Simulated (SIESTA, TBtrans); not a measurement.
# 5 atomic layers of GaSb(001), Sb-terminated, between W(100) leads (relaxed at zero bias, lead layers held): electron transport, part 2 of 2

A study of how the conductance of 5 atomic layers of GaSb(001), Sb-terminated, between W(100) leads (relaxed at zero bias, lead layers held) changes with the level of theory. The current runs along the third cell vector; the first and last atoms are layers of the leads.

SIESTA 5.4.2 and TBtrans 5.4.2; PBE, numerical atomic orbitals (DZP), PseudoDojo norm-conserving files converted to PSML; other levels are named step by step (the session's first sound run).

So far, transmission at the Fermi level: step 5 (transmission at zero bias, case PBE, DZP, periodic) 0.269. Also open channels of the lead: step 5 2.57.

**6. Self-consistent junction, 0 V, case basis SZP**

This step: PBE, numerical atomic orbitals (SZP), PseudoDojo norm-conserving files converted to PSML; periodic run of the junction (SIESTA 5.4.2).

Changed here: basis SZP. A smaller basis is cheaper as a rule and a larger one more complete; the conductance shows what that is worth. The electrode was run again at this level first.

Input file DEV.fdf:

```
SystemLabel DEV
NumberOfAtoms 31
NumberOfSpecies 3
%block ChemicalSpeciesLabel
  1 74 W
  2 51 Sb
  3 31 Ga
%endblock ChemicalSpeciesLabel
LatticeConstant 1.0 Ang
%block LatticeVectors
  4.497199 0.000000 0.000000
  0.000000 4.497199 0.000000
  0.000000 0.000000 29.412821
%endblock LatticeVectors
AtomicCoordinatesFormat Ang
%block AtomicCoordinatesAndAtomicSpecies
  0.000000 0.000000 0.795000 1
  2.248600 2.248600 0.795000 1
  2.248600 0.000000 2.385000 1
  0.000000 2.248600 2.385000 1
  0.000000 0.000000 3.975000 1
  2.248600 2.248600 3.975000 1
  2.248600 0.000000 5.565000 1
  0.000000 2.248600 5.565000 1
  -0.000001 0.000001 7.151607 1
  2.248599 2.248600 7.205353 1
  2.248594 -0.000000 8.695824 1
  0.000000 2.248600 8.676970 1
  -0.000005 0.000001 10.444593 2
  2.248598 0.000001 12.323038 3
  2.248600 2.248600 13.910658 2
  0.000000 2.248601 15.497263 3
  0.000001 0.000001 17.379504 2
  2.248600 0.000001 19.152445 1
  -0.000000 2.248600 19.136799 1
  -0.000000 -0.000003 20.678409 1
  2.248598 2.248598 20.624830 1
  2.248597 -0.000017 22.270491 1
  -0.000003 2.248594 22.275528 1
  0.000000 0.000000 23.847821 1
  2.248600 2.248600 23.847821 1
  2.248600 0.000000 25.437821 1
  0.000000 2.248600 25.437821 1
  0.000000 0.000000 27.027821 1
  2.248600 2.248600 27.027821 1
  2.248600 0.000000 28.617821 1
  0.000000 2.248600 28.617821 1
%endblock AtomicCoordinatesAndAtomicSpecies
XC.Functional GGA
XC.Authors PBE
PAO.BasisSize SZP
PAO.EnergyShift 0.01 Ry
PAO.SplitNorm 0.15
Mesh.Cutoff 300 Ry
ElectronicTemperature 300 K
Spin non-polarized
MaxSCFIterations 200
SCF.MustConverge true
SCF.DM.Tolerance 0.0001
SCF.H.Tolerance 0.001 eV
SCF.Mixer.Method Pulay
SCF.Mixer.Weight 0.05
SCF.Mixer.History 10
WriteMullikenPop 1
%block kgrid.MonkhorstPack
  6 0 0 0.0
  0 6 0 0.0
  0 0 2 0.0
%endblock kgrid.MonkhorstPack
%block TS.Elecs
  Left
  Right
%endblock TS.Elecs
%block TS.Elec.Left
  HS ELEC.TSHS
  DM-init bulk
  chemical-potential Left
  semi-inf-direction -A3
  electrode-position 1
  bulk true
  Eta 0.0001 eV
  Out-of-core true
  tbt.Out-of-core false
%endblock TS.Elec.Left
%block TS.Elec.Right
  HS ELEC.TSHS
  DM-init bulk
  chemical-potential Right
  semi-inf-direction +A3
  electrode-position end -1
  bulk true
  Eta 0.0001 eV
  Out-of-core true
  tbt.Out-of-core false
%endblock TS.Elec.Right
%block TS.ChemPots
  Left
  Right
%endblock TS.ChemPots
%block TS.ChemPot.Left
  mu V/2
  contour.eq
    begin
      C-Left
      T-Left
    end
%endblock TS.ChemPot.Left
%block TS.Contour.C-Left
  part circle
  from -100.0 eV + V/2 to -10 kT + V/2
  points 40
  method g-legendre
%endblock TS.Contour.C-Left
%block TS.Contour.T-Left
  part tail
  from prev to inf
  points 10
  method g-fermi
%endblock TS.Contour.T-Left
%block TS.ChemPot.Right
  mu -V/2
  contour.eq
    begin
      C-Right
      T-Right
    end
%endblock TS.ChemPot.Right
%block TS.Contour.C-Right
  part circle
  from -100.0 eV - V/2 to -10 kT - V/2
  points 40
  method g-legendre
%endblock TS.Contour.C-Right
%block TS.Contour.T-Right
  part tail
  from prev to inf
  points 10
  method g-fermi
%endblock TS.Contour.T-Right
TS.Elecs.Neglect.Principal true
TS.Contours.Eq.Pole 2.5 eV
%block TS.Contours.nEq
  neq
%endblock TS.Contours.nEq
%block TS.Contour.nEq.neq
  part line
  from -|V|/2 - 5 kT to |V|/2 + 5 kT
  delta 0.02 eV
  method mid-rule
%endblock TS.Contour.nEq.neq
Diag.ParallelOverK true
SaveElectrostaticPotential true
DM.UseSaveDM true
SolutionMethod diagon
TS.HS.Save true
```

On the command line:

```bash
$ OMP_NUM_THREADS=1 mpirun -n 4 siesta DEV.fdf > szp.scf0.out
```

The job ended after 1.7 min (4 MPI ranks of Intel Xeon Platinum 8375C at 2.90GHz (Ice Lake), shared host; peak memory 1.3 GiB).

This step gave:

- free energy: -65215.2750 eV
- Fermi energy: -3.221 eV
- orbitals: 408
- lead step: 0.05574 eV

Counted from each run's Fermi level, the end layer's on-site energies lie 0.056 eV from those of the bulk electrode, a step that scatters a little. The largest force on an atom between the electrode layers is 0.34 eV/Å.

**7. Transmission at zero bias, case basis SZP**

This step: PBE, numerical atomic orbitals (SZP), PseudoDojo norm-conserving files converted to PSML; Hamiltonian of the periodic cell between leads' self-energies (TBtrans 5.4.2).

Input file TBT.fdf:

```
TS.Voltage 0 eV
TBT.HS DEV.TSHS
%block TBT.k
  12 0 0 0.0
  0 12 0 0.0
  0 0 1 0.0
%endblock TBT.k
%block TBT.Contour.line
  from -1.02 eV to 1.02 eV
  delta 0.04 eV
  method mid-rule
%endblock TBT.Contour.line
TBT.T.Bulk true
TBT.DOS.Gf true
TBT.T.Eig 0
TBT.Elecs.Eta 0.0001 eV
%include DEV.fdf
```

On the command line:

```bash
$ OMP_NUM_THREADS=1 mpirun -n 4 tbtrans TBT.fdf > szp.tbt0.out
```

It took 1.8 min on 4 MPI ranks; peak memory 0.23 GiB.

This step gave:

```
transmission at the Fermi level : 0.2501
open channels of the lead       : 2.595
conductance                     : 0.2543 G₀
conductance per area            : 9.74e13 S/m²
```

One spin. The transmission by energy, zero at the Fermi level:

energy (eV), transmission and a bar from the least value:
```
   -1.000      0.123 #####
   -0.920      0.127 #####
   -0.880      0.135 ######
   -0.800      0.178 ##########
   -0.720      0.142 #######
   -0.640      0.108 ####
   -0.600      0.063 
   -0.520      0.142 #######
   -0.480      0.266 #################
   -0.440      0.178 ##########
   -0.360      0.141 #######
   -0.320      0.115 ####
   -0.240      0.121 #####
   -0.160      0.179 ##########
   -0.120      0.213 #############
   -0.040      0.258 ################
    0.000      0.250 ################
    0.040      0.263 #################
    0.120      0.266 #################
    0.160      0.232 ##############
    0.240      0.236 ###############
    0.320      0.171 #########
    0.360      0.202 ############
    0.440      0.241 ###############
    0.520      0.278 ##################
    0.600      0.417 ##############################
    0.640      0.406 #############################
    0.720      0.327 ######################
    0.800      0.355 #########################
    0.880      0.345 ########################
    0.920      0.402 #############################
    1.000      0.405 #############################
```

The conductance is 0.254 G0, 5.3 % under that of the case PBE, DZP, periodic. Per area that is a resistance of 0.0103 Ω µm², or 9.20 fΩ m² once the contact resistance of the lead's 2.459 channels (thermal mean) is taken off.

**8. Levels compared**

This step: transmission of one junction over levels of basis, functional and code, with cost (SIESTA post-processed).

The levels are set side by side. They share one geometry, unless a row names other leads, so they differ by the settings that each row names.

Times from shared hosts. Ladder, by row:

```
             level  program  T at E_F, sum over listed spins  conductance (G0)  r.m.s. of T(E) from the first row  core-minutes, all zero-bias steps
PBE, DZP, periodic  TBtrans                           0.2687            0.2685                                  0                              30.89
         basis SZP  TBtrans                           0.2501            0.2543                            0.03384                              14.78
```

1e-10 stands for smaller values and for energies where a level's lead has no channel. Transmission against energy, zero at the Fermi level:

```
energy (eV)  PBE, DZP, periodic  basis SZP
     -1.000               0.127      0.123
     -0.920               0.132      0.127
     -0.880               0.134      0.135
     -0.800               0.177      0.178
     -0.760               0.232      0.159
     -0.720               0.175      0.142
     -0.680               0.215      0.168
     -0.640               0.140      0.108
     -0.600              0.0701     0.0631
     -0.520               0.135      0.142
     -0.480               0.290      0.266
     -0.440               0.185      0.178
     -0.360               0.180      0.141
     -0.320               0.117      0.115
     -0.240               0.144      0.121
     -0.160               0.192      0.179
     -0.120               0.256      0.213
     -0.040               0.287      0.258
      0.000               0.269      0.250
      0.040               0.259      0.263
      0.120               0.246      0.266
      0.160               0.256      0.232
      0.240               0.248      0.236
      0.320               0.233      0.171
      0.360               0.230      0.202
      0.440               0.289      0.241
      0.520               0.312      0.278
      0.600               0.428      0.417
      0.640               0.450      0.406
      0.720               0.361      0.327
      0.800               0.370      0.355
      0.880               0.406      0.345
      0.920               0.416      0.402
      1.000               0.451      0.405
```

**9. Results**

```
conductance, PBE, DZP, periodic                                                      : 0.269 G₀
conductance, basis SZP                                                               : 0.254 G₀
largest force component left on a free atom in the relaxation shown, at its settings : 0.0417 eV/Å
```

**Reading.** The conductance is 0.269 G0 by PBE, DZP, periodic and spans 0.254 (basis SZP) to 0.269 G0 (PBE, DZP, periodic) over the 2 levels of the ladder counted here; side tests aren't counted. So the choice hardly matters here. In the case PBE, DZP, periodic the junction passes 11 % of what the lead's channels allow. Among rungs that give a conductance the cost spans 15 to 31 core-minutes on shared hosts, where costs within about 30 % count as alike and the number of cycles enters too; among the ladder's rungs the cheapest within 10 % of the conductance by PBE, DZP, periodic is basis SZP, a match at the Fermi level that need not hold over the whole curve. The transverse mesh and the energy step were not refined, so the conductance is not shown to be converged. The barrier is strained to the lead's lattice, with one termination and registry; semilocal functionals give it too small a gap. Spin-orbit coupling is left out. Of the session's 8 records, 1 is not shown: repeated electrode runs and relaxations, cycles of the same form as earlier ones, some side tests of settings, or summaries that rest on unsound runs.

[Logs are printed without paths, hosts, clocks, repeated set-up lines and the standing remarks that a program may print on its own settings, such as how far it seeks lower states.]

[Hosts, paths, dates, database ids (printed as entryN), source tags and the programs' standing remarks are cut or masked in the printed files.]
